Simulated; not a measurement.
# 2H-WS2 on HfC(111): work function and capacitance, part 2 of 5

Wanted: Δφ, ε and EOT of 2H-WS2 on HfC(111).

Plane-wave DFT, r2SCAN-D4, built-in PAW.

So far, work function, upper face (eV): step 2 (the bare metal) 4.78.

**3. Film on the metal, relaxed, 10 atoms, units 1**

System of this step: 1 unit of 2H-WS2 on HfC(111). The cell holds 10 atoms: 4 Hf, 3 C, 2 S and 1 W. Cell: a = 3.180 Å, b = 3.180 Å, c = 32.816 Å, α = 90.0°, β = 90.0°, γ = 120.0°. Regions: metal, 7 atoms (4 Hf and 3 C); film, 3 atoms (2 S and 1 W). Vacuum lies along c.

The structure is relaxed first, because levels and dipoles at a surface follow the positions of the outer atoms.

File input.yaml:

```yaml
crystal:
  lattice:
    - [3.18, 0.0, 0.0]
    - [-1.59, 2.753960784, 0.0]
    - [0.0, 0.0, 32.8158495452]
  atoms:
    - { symbol: Hf, position: [0.66666667, 0.33333333, 0.2742577177] }
    - { symbol: C, position: [0.0, 0.0, 0.3161085785] }
    - { symbol: Hf, position: [0.33333333, 0.66666667, 0.3579594393] }
    - { symbol: C, position: [0.66666667, 0.33333333, 0.3998103002] }
    - { symbol: Hf, position: [0.0, 0.0, 0.441661161] }
    - { symbol: C, position: [0.33333333, 0.66666667, 0.4835120218] }
    - { symbol: Hf, position: [0.66666667, 0.33333333, 0.5253628826] }
    - { symbol: S, position: [0.66666667, 0.33333333, 0.6198294298] }
    - { symbol: W, position: [0.33333334, 0.66666666, 0.6727858561] }
    - { symbol: S, position: [0.66666667, 0.33333333, 0.7257422823] }
kpoints:
  mp_grid: { grid: [12, 12, 1] }
hamiltonian:
  xc: r2scan
  dispersion: d4
scf:
  occupations: { method: fermi_dirac, width: 0.1 }
  convergence: { dr2_threshold: 1.0e-09 }
efield:
  axis: 3
  dipole_correction: true
  ramp_position: 0.97
  ramp_width: 0.06
relax:
  f_tol: 0.01
  max_steps: 90
  constraints: [{ sites: [0, 1, 2] }]
output:
  write_potential: true
  write_density: true
  volumetric_format: npy
```

The run is started by

```sh
$ dft run input.yaml --threads 4 --pin off --max-ram 12288MiB --backend cpu --events-out ev --progress --plain --runs-dir out
```

Numbers of over 12 decimals in the logs are rounded to 6 here.

Output:

```text
[...]
Crystal: 10 atoms, lattice volume = 287.388 Å³
Basis set: ecut = 500 eV, 7253 PW (Γ), exchange–correlation on 96×96×960 points (64 copies of the dense FFT grid, shifted against one another)
Bands: 86, of which v1, the nominal top of the filled ones, is band 71 counted from 1 (70 counted from 0)
Symmetry: 6 space group operations
[...]
k-points: 19 of 144 (time reversal used)
[...]
SCF iter   1: F=—  HF=-75903.522003 eV  |F-HF|=—  |Δ(HF+E_count)|=         —  Δρ=9.62e-3  dr2=4.58e0  dr2_τ=5.52e-1  ethr=1.77e-3  p=-0.011 e·Å  D=-7.06e-3 V/Å  ΔV_dip=0.23 eV  dr2_dipole=1.03e-1  V_vac-E_F(+/−)=5.19/4.96 eV  ⟨swp⟩=7.0  Hψ=6834  notcnv=0  defer=19
[...]
SCF iter  14: F=-75903.529707 eV  HF=-75903.529707 eV  |F-HF|=1.02e-9  |Δ(HF+E_count)|=   2.47e-9  Δρ=3.72e-7  dr2=4.14e-10  dr2_τ=1.56e-11  ethr=1.00e-12  p=-0.013 e·Å  D=-7.98e-3 V/Å  ΔV_dip=0.26 eV  dr2_dipole=2.98e-11  V_vac-E_F(+/−)=4.78/4.52 eV  ⟨swp⟩=9.1  Hψ=11189  notcnv=0
SCF 1 converged in 14 iterations: F = -75903.529707 eV  dr2 = 4.14e-10
[...]
relax step   1: F+E_penalty+E_count = -75903.52970661 eV  Δ(F+E_penalty+E_count) = +0.000e0 eV  max|allowed force component| = 2.881e0 eV/Å  Δτ_max = 0.0000 Å  (14 SCF iters, accepted)
[...]
SCF iter  14: F=-75904.062458 eV  HF=-75904.062458 eV  |F-HF|=3.78e-10  |Δ(HF+E_count)|=   1.34e-9  Δρ=3.25e-7  dr2=3.34e-10  dr2_τ=1.34e-11  ethr=1.00e-12  p=-0.003 e·Å  D=-1.78e-3 V/Å  ΔV_dip=0.06 eV  dr2_dipole=1.92e-11  V_vac-E_F(+/−)=4.57/4.51 eV  ⟨swp⟩=9.1  Hψ=11436  notcnv=0
SCF 2 converged in 14 iterations: F = -75904.062458 eV  dr2 = 3.34e-10
relax step   2: F+E_penalty+E_count = -75904.06245830 eV  Δ(F+E_penalty+E_count) = -5.328e-1 eV  max|allowed force component| = 6.612e-1 eV/Å  Δτ_max = 0.1948 Å  (14 SCF iters, accepted)
[...]
SCF iter  13: F=-75904.222309 eV  HF=-75904.222309 eV  |F-HF|=5.68e-10  |Δ(HF+E_count)|=   2.11e-9  Δρ=4.24e-7  dr2=9.56e-10  dr2_τ=5.98e-11  ethr=1.00e-12  p=-0.002 e·Å  D=-1.13e-3 V/Å  ΔV_dip=0.04 eV  dr2_dipole=6.70e-11  V_vac-E_F(+/−)=4.54/4.50 eV  ⟨swp⟩=7.4  Hψ=12153  notcnv=0
SCF 3 converged in 13 iterations: F = -75904.222309 eV  dr2 = 9.56e-10
relax step   3: F+E_penalty+E_count = -75904.22230878 eV  Δ(F+E_penalty+E_count) = -1.599e-1 eV  max|allowed force component| = 3.275e-1 eV/Å  Δτ_max = 0.1977 Å  (13 SCF iters, accepted)
[...]
relax step   4: F+E_penalty+E_count = -75904.37089259 eV  Δ(F+E_penalty+E_count) = -1.486e-1 eV  max|allowed force component| = 4.176e-1 eV/Å  Δτ_max = 0.1961 Å  (13 SCF iters, accepted)
[...]
relax step   5: F+E_penalty+E_count = -75904.48276382 eV  Δ(F+E_penalty+E_count) = -1.119e-1 eV  max|allowed force component| = 4.037e-1 eV/Å  Δτ_max = 0.1924 Å  (13 SCF iters, accepted)
[...]
relax step   6: F+E_penalty+E_count = -75904.55131280 eV  Δ(F+E_penalty+E_count) = -6.855e-2 eV  max|allowed force component| = 8.753e-2 eV/Å  Δτ_max = 0.2000 Å  (13 SCF iters, accepted)
[...]
relax step   7: F+E_penalty+E_count = -75904.55564783 eV  Δ(F+E_penalty+E_count) = -4.335e-3 eV  max|allowed force component| = 2.542e-2 eV/Å  Δτ_max = 0.0646 Å  (12 SCF iters, accepted)
[...]
relax step   8: F+E_penalty+E_count = -75904.55572016 eV  Δ(F+E_penalty+E_count) = -7.233e-5 eV  max|allowed force component| = 2.122e-2 eV/Å  Δτ_max = 0.0043 Å  (10 SCF iters, accepted)
SCF iter   1: F=—  HF=-75904.555537 eV  |F-HF|=—  |Δ(HF+E_count)|=         —  Δρ=7.40e-5  dr2=1.60e-4  dr2_τ=1.74e-4  ethr=7.37e-7  p=-0.002 e·Å  D=-1.47e-3 V/Å  ΔV_dip=0.05 eV  dr2_dipole=5.47e-5  V_vac-E_F(+/−)=4.56/4.51 eV  ⟨swp⟩=2.0  Hψ=2173  notcnv=0  defer=43
[...]
SCF iter   8: F=-75904.555737 eV  HF=-75904.555737 eV  |F-HF|=1.28e-9  |Δ(HF+E_count)|=  7.42e-10  Δρ=2.02e-7  dr2=8.75e-10  dr2_τ=1.63e-11  ethr=1.00e-12  p=-0.002 e·Å  D=-1.46e-3 V/Å  ΔV_dip=0.05 eV  dr2_dipole=3.42e-10  V_vac-E_F(+/−)=4.56/4.51 eV  ⟨swp⟩=7.3  Hψ=11398  notcnv=0
SCF 9 converged in 8 iterations: F = -75904.555737 eV  dr2 = 8.75e-10
relax step   9: F+E_penalty+E_count = -75904.55573742 eV  Δ(F+E_penalty+E_count) = -1.726e-5 eV  max|allowed force component| = 9.291e-4 eV/Å  Δτ_max = 0.0014 Å  (8 SCF iters, accepted)
NSCF: frozen V_eff on 19 k-points
[...]
SCF iter   2: F=-75904.555737 eV  HF=-75904.555737 eV  |F-HF|=2.76e-10  |Δ(HF+E_count)|=  1.31e-10  Δρ=1.88e-7  dr2=3.28e-10  dr2_τ=1.88e-11  ethr=1.00e-12  p=-0.002 e·Å  D=-1.46e-3 V/Å  ΔV_dip=0.05 eV  dr2_dipole=2.56e-11  V_vac-E_F(+/−)=4.56/4.51 eV  ⟨swp⟩=9.0  Hψ=10690  notcnv=0
SCF 10 converged in 2 iterations: F = -75904.555737 eV  dr2 = 3.28e-10
[...]
SCF converged after 2 iterations
Free energy (F): -75904.555737 eV
[...]
Internal energy: -75904.413119 eV  (E = F + TS)
E sigma→0 (E₀):  -75904.484428 eV
Entropy (-TS):   -0.142618 eV (-14.262 meV/atom)
Fermi energy:    7.101093 eV
Dipole field:    D = -0.001466 V/Å  (p = -0.002329 e·Å, saw-weighted, corrected)
Work function:   Φ+ = 4.5616 eV   Φ− = 4.5135 eV
[...]
--- Forces (eV/Å), atoms counted from 1 ---
  atom   1  Hf     0.00000000     0.00000000     1.84110907
  atom   2  C     -0.00000000    -0.00000000    -1.46305160
  atom   3  Hf    -0.00000000     0.00000000    -0.37882822
  atom   4  C      0.00000000     0.00000000     0.00072787
  atom   5  Hf     0.00000000    -0.00000000    -0.00034895
  atom   6  C     -0.00000000     0.00000000     0.00093804
  atom   7  Hf     0.00000000    -0.00000000    -0.00078625
  atom   8  S     -0.00000000     0.00000000    -0.00010932
  atom   9  W     -0.00000000     0.00000000     0.00024311
  atom  10  S      0.00000000     0.00000000     0.00009315
  max |Σ_I F_I| component: 1.31e-5 eV/Å
--- Band table (eV; the first three rows and the last of 19) ---
  k-point 0: bands = [... 67 lower, 6.0749, 6.0749, 6.2944, 7.5404, 8.2561, 8.2561, 8.6146, 8.6146, ... 11 higher]
  k-point 1: bands = [... 67 lower, 5.5392, 5.9950, 6.3306, 7.5781, 7.9403, 8.1262, 8.2698, 8.7020, ... 11 higher]
  k-point 2: bands = [... 67 lower, 5.1365, 5.8007, 6.2214, 7.0759, 7.2743, 8.0994, 8.1814, 8.3379, ... 11 higher]
  k-point 18: bands = [... 67 lower, 4.1060, 5.4384, 6.8782, 7.0410, 7.5747, 7.6060, 7.8252, 9.2433, ... 11 higher]
--- Relaxed structure (9 steps of the walk, 9 accepted, 0 SCFs on fresh bases) ---
  F+E_penalty+E_count = -75904.55573742 eV   max|allowed force component| = 9.291e-4 eV/Å
  atoms:
    - { symbol: Hf, position: [0.666667, 0.333333, 0.274258] }
    - { symbol: C, position: [-1.7763567996955817e-17, 5.551115143805297e-17, 0.316109] }
    - { symbol: Hf, position: [0.333333, 0.666667, 0.357959] }
    - { symbol: C, position: [0.666667, 0.333333, 0.399348] }
    - { symbol: Hf, position: [-2.385182639454689e-17, 5.551115143805291e-17, 0.438473] }
    - { symbol: C, position: [0.333333, 0.666667, 0.483656] }
    - { symbol: Hf, position: [0.666667, 0.333333, 0.519294] }
    - { symbol: S, position: [0.666667, 0.333333, 0.598880] }
    - { symbol: W, position: [0.333333, 0.666667, 0.647438] }
    - { symbol: S, position: [0.666667, 0.333333, 0.694828] }
```

Run time: 5.2 min. Hardware: 4 threads of Arm Neoverse V1, shared host; peak memory 1.7 GiB.

The steps of the relaxation:

| step | energy less that of the first step (eV) | largest force component (eV/Å) |
| --- | --- | --- |
| 1 | 0.0000 | 2.8810 |
| 2 | -0.5328 | 0.6612 |
| 3 | -0.6926 | 0.3275 |
| 4 | -0.8412 | 0.4176 |
| 5 | -0.9531 | 0.4037 |
| 6 | -1.0216 | 0.0875 |
| 7 | -1.0259 | 0.0254 |
| 8 | -1.0260 | 0.0212 |
| 9 | -1.0260 | 0.0009 |

Forces are held to the 6 operations that the run works with; a distortion that breaks them can't arise in this run.

The atoms that moved most (Å):

| atom | dx | dy | dz | length |
| --- | --- | --- | --- | --- |
| S10 | 0.000 | 0.000 | -1.014 | 1.014 |
| W9 | 0.000 | 0.000 | -0.832 | 0.832 |
| S8 | 0.000 | 0.000 | -0.687 | 0.687 |
| Hf7 | 0.000 | 0.000 | -0.199 | 0.199 |
| Hf5 | 0.000 | 0.000 | -0.105 | 0.105 |
| C4 | 0.000 | 0.000 | -0.015 | 0.015 |

Final coordinates:

```cif
data_structure
_symmetry_space_group_name_H-M 'P 1'
_symmetry_Int_Tables_number 1
_cell_length_a 3.1800
_cell_length_b 3.1800
_cell_length_c 32.8158
_cell_angle_alpha 90.000
_cell_angle_beta 90.000
_cell_angle_gamma 120.000
_cell_volume 287.39
loop_
_atom_site_label
_atom_site_type_symbol
_atom_site_fract_x
_atom_site_fract_y
_atom_site_fract_z
_atom_site_occupancy
Hf1 Hf 0.66667 0.33333 0.27426 1
C2 C 0.00000 0.00000 0.31611 1
Hf3 Hf 0.33333 0.66667 0.35796 1
C4 C 0.66667 0.33333 0.39935 1
Hf5 Hf 0.00000 0.00000 0.43847 1
C6 C 0.33333 0.66667 0.48366 1
Hf7 Hf 0.66667 0.33333 0.51929 1
S8 S 0.66667 0.33333 0.59888 1
W9 W 0.33333 0.66667 0.64744 1
S10 S 0.66667 0.33333 0.69483 1
```

This step gave:

```
energy at zero smearing        : -75904.4844 eV
work function, upper face      : 4.562 eV
work function, lower face      : 4.514 eV
dipole along the normal        : -0.002329 e·Å
step between the vacuum levels : 0.04812 eV
```

Running mean over 2.747 and then 6.476 Å of the planar mean; the ramp of the sawtooth is left out. The electron's electrostatic potential energy less the Fermi level by z:

z (Å), electron's electrostatic potential energy less the Fermi level (eV) and a bar from the least value:
```
        4       4.21 #############################
        5       3.14 ###########################
        6       1.33 #######################
        7      -0.80 ###################
        8      -2.93 ##############
        9      -5.06 ##########
       10      -7.15 #####
       11      -8.71 ##
       12      -9.36 
       13      -9.54 
       14      -9.54 
       15      -9.15 #
       16      -8.49 ##
       17      -8.16 ###
       18      -8.54 ##
       19      -8.86 #
       20      -8.43 ##
       21      -7.35 #####
       22      -5.94 ########
       23      -4.39 ###########
       24      -2.05 ################
       25       0.51 #####################
       26       2.79 ##########################
       27       4.04 #############################
       28       4.52 ##############################
       29       4.56 ##############################
```

The relaxation took 9 steps and lowered the energy by 1.0 eV; the largest force on the free atoms ends at 9.3e-4 eV/Å.

The work function is now 4.56 eV, -0.22 eV from the bare metal.

**4. Atoms held, 10 atoms, units 1, field 0.1 V/Å**

A sawtooth potential applies the field, turning back in the middle of the vacuum. With the dipole correction the typed value is the field outside the slab. The induced dipole is small, so the SCF threshold is tight.

File input.yaml:

```yaml
crystal:
  lattice:
    - [3.18, 0.0, 0.0]
    - [-1.59, 2.753960784, 0.0]
    - [0.0, 0.0, 32.8158495452]
  atoms:
    - { symbol: Hf, position: [0.6666666667, 0.3333333333, 0.2742577177] }
    - { symbol: C, position: [0.0, 0.0, 0.3161085785] }
    - { symbol: Hf, position: [0.3333333333, 0.6666666667, 0.3579594393] }
    - { symbol: C, position: [0.6666666667, 0.3333333333, 0.3993480206] }
    - { symbol: Hf, position: [0.0, 0.0, 0.438472726] }
    - { symbol: C, position: [0.3333333333, 0.6666666667, 0.4836563953] }
    - { symbol: Hf, position: [0.6666666667, 0.3333333333, 0.5192943029] }
    - { symbol: S, position: [0.6666666667, 0.3333333333, 0.5988795712] }
    - { symbol: W, position: [0.3333333333, 0.6666666667, 0.6474383051] }
    - { symbol: S, position: [0.6666666667, 0.3333333333, 0.6948280421] }
kpoints:
  mp_grid: { grid: [12, 12, 1] }
hamiltonian:
  xc: r2scan
  dispersion: d4
scf:
  occupations: { method: fermi_dirac, width: 0.1 }
  convergence: { dr2_threshold: 1.0e-10 }
efield:
  axis: 3
  dipole_correction: true
  ramp_position: 0.931
  ramp_width: 0.0858
  amplitude: 0.1
output:
  write_potential: true
  write_density: true
  volumetric_format: npy
```

Output:

```text
[...]
Crystal: 10 atoms, lattice volume = 287.388 Å³
Basis set: ecut = 500 eV, 7253 PW (Γ), exchange–correlation on 96×96×960 points (64 copies of the dense FFT grid, shifted against one another)
Bands: 86, of which v1, the nominal top of the filled ones, is band 71 counted from 1 (70 counted from 0)
Symmetry: 6 space group operations
[...]
k-points: 19 of 144 (time reversal used)
[...]
SCF iter   1: F=—  HF=-75904.692658 eV  |F-HF|=—  |Δ(HF+E_count)|=         —  Δρ=1.14e-2  dr2=2.24e1  dr2_τ=5.57e-1  ethr=1.77e-3  p=0.009 e·Å  D=5.63e-3 V/Å  ΔV_dip=-0.18 eV  dr2_dipole=1.40e1  V_vac-E_F(+/−)=6.49/3.74 eV  ⟨swp⟩=7.6  Hψ=6930  notcnv=0  defer=26
[...]
SCF iter  16: F=-75904.559614 eV  HF=-75904.559614 eV  |F-HF|=2.47e-10  |Δ(HF+E_count)|=  2.91e-11  Δρ=8.34e-8  dr2=3.47e-11  dr2_τ=1.08e-12  ethr=1.00e-12  p=0.080 e·Å  D=5.03e-2 V/Å  ΔV_dip=-1.65 eV  dr2_dipole=8.80e-12  V_vac-E_F(+/−)=5.18/3.89 eV  ⟨swp⟩=16.3  Hψ=6378  notcnv=0
SCF 1 converged in 16 iterations: F = -75904.559614 eV  dr2 = 3.47e-11
[...]
SCF converged after 16 iterations
Free energy (F): -75904.559614 eV
[...]
Internal energy: -75904.416858 eV  (E = F + TS)
E sigma→0 (E₀):  -75904.488236 eV
Entropy (-TS):   -0.142756 eV (-14.276 meV/atom)
Fermi energy:    7.085594 eV
Dipole field:    D = 0.050277 V/Å  (p = 0.079850 e·Å, saw-weighted, corrected)
Work function:   not extracted (applied field tilts the vacuum); planar V_es + V_field profile in the machine report
[...]
--- Band table (eV; the first three rows and the last of 19) ---
  k-point 0: bands = [... 67 lower, 6.0593, 6.0593, 6.2630, 7.5185, 8.2451, 8.2451, 8.5993, 8.5993, ... 11 higher]
  k-point 1: bands = [... 67 lower, 5.5231, 5.9794, 6.3021, 7.5576, 7.9257, 8.1119, 8.2593, 8.6993, ... 11 higher]
  k-point 2: bands = [... 67 lower, 5.1355, 5.7850, 6.1971, 7.0616, 7.2579, 8.0821, 8.1723, 8.3239, ... 11 higher]
  k-point 18: bands = [... 67 lower, 4.0900, 5.4291, 6.8648, 7.0257, 7.5585, 7.5975, 7.8100, 9.2366, ... 11 higher]
```

Elapsed: 51 s, on 4 threads; peak memory 1.7 GiB; 3.3 min of CPU time.

This step gave:

| Property | Result |
| --- | --- |
| energy at zero smearing | -75904.4882 eV |
| dipole along the normal | 0.07985 e·Å |

The dipole is 0.0799 e·Å.

**5. Single point, 10 atoms, units 1, field -0.1 V/Å**

input.yaml: that of step 4 with these lines changed.

```diff
@@ -29,3 +29,3 @@
   ramp_width: 0.0858
-  amplitude: 0.1
+  amplitude: -0.1
 output:
```

Output:

```text
[...]
Crystal: 10 atoms, lattice volume = 287.388 Å³
Basis set: ecut = 500 eV, 7253 PW (Γ), exchange–correlation on 96×96×960 points (64 copies of the dense FFT grid, shifted against one another)
Bands: 86, of which v1, the nominal top of the filled ones, is band 71 counted from 1 (70 counted from 0)
Symmetry: 6 space group operations
[...]
k-points: 19 of 144 (time reversal used)
[...]
SCF iter   1: F=—  HF=-75905.273185 eV  |F-HF|=—  |Δ(HF+E_count)|=         —  Δρ=1.89e-2  dr2=7.25e1  dr2_τ=6.80e-1  ethr=1.77e-3  p=0.009 e·Å  D=5.63e-3 V/Å  ΔV_dip=-0.18 eV  dr2_dipole=4.09e1  V_vac-E_F(+/−)=3.25/6.38 eV  ⟨swp⟩=7.8  Hψ=7170  notcnv=0  defer=18
[...]
SCF iter  18: F=-75904.560075 eV  HF=-75904.560075 eV  |F-HF|=4.07e-10  |Δ(HF+E_count)|=  2.91e-11  Δρ=3.55e-8  dr2=6.35e-12  dr2_τ=2.01e-13  ethr=1.00e-12  p=-0.084 e·Å  D=-5.32e-2 V/Å  ΔV_dip=1.74 eV  dr2_dipole=2.02e-12  V_vac-E_F(+/−)=3.88/5.07 eV  ⟨swp⟩=2.5  Hψ=3969  notcnv=0
SCF 1 converged in 18 iterations: F = -75904.560075 eV  dr2 = 6.35e-12
[...]
SCF converged after 18 iterations
an eigenvalue changed by more than its tolerance at an iteration that met the thresholds in force, so the SCF went on 1 time: the last check found none over its tolerance
Free energy (F): -75904.560075 eV
[...]
Internal energy: -75904.417596 eV  (E = F + TS)
E sigma→0 (E₀):  -75904.488836 eV
Entropy (-TS):   -0.142479 eV (-14.248 meV/atom)
Fermi energy:    7.118151 eV
Dipole field:    D = -0.053157 V/Å  (p = -0.084425 e·Å, saw-weighted, corrected)
Work function:   not extracted (applied field tilts the vacuum); planar V_es + V_field profile in the machine report
[...]
--- Band table (eV; the first three rows and the last of 19) ---
  k-point 0: bands = [... 67 lower, 6.0920, 6.0920, 6.3272, 7.5639, 8.2687, 8.2687, 8.6315, 8.6315, ... 11 higher]
  k-point 1: bands = [... 67 lower, 5.5569, 6.0122, 6.3606, 7.6001, 7.9565, 8.1421, 8.2820, 8.7063, ... 11 higher]
  k-point 2: bands = [... 67 lower, 5.1393, 5.8179, 6.2471, 7.0916, 7.2922, 8.1180, 8.1922, 8.3534, ... 11 higher]
  k-point 18: bands = [... 67 lower, 4.1235, 5.4493, 6.8932, 7.0577, 7.5925, 7.6163, 7.8420, 9.2517, ... 11 higher]
```

Run time: 55 s. Hardware: 4 threads; peak memory 1.7 GiB; 3.7 min of CPU time.

Numbers from this step:

```
energy at zero smearing : -75904.4888 eV
dipole along the normal : -0.08442 e·Å
```

The dipole is -0.0844 e·Å.

[end of part 2 of 5]

[Logs are printed without paths, hosts, clocks, repeated set-up lines and the standing remarks that a program may print on its own settings, such as how far it seeks lower states.]

[Hosts, paths, dates, database ids (printed as entryN), source tags and the programs' standing remarks are cut or masked in the printed files.]

[Maps of the electrostatic potential energy from the program leave out the sawtooth potential of an applied field or a dipole correction, so their vacuum need not be flat; planar profiles and work functions include it.]
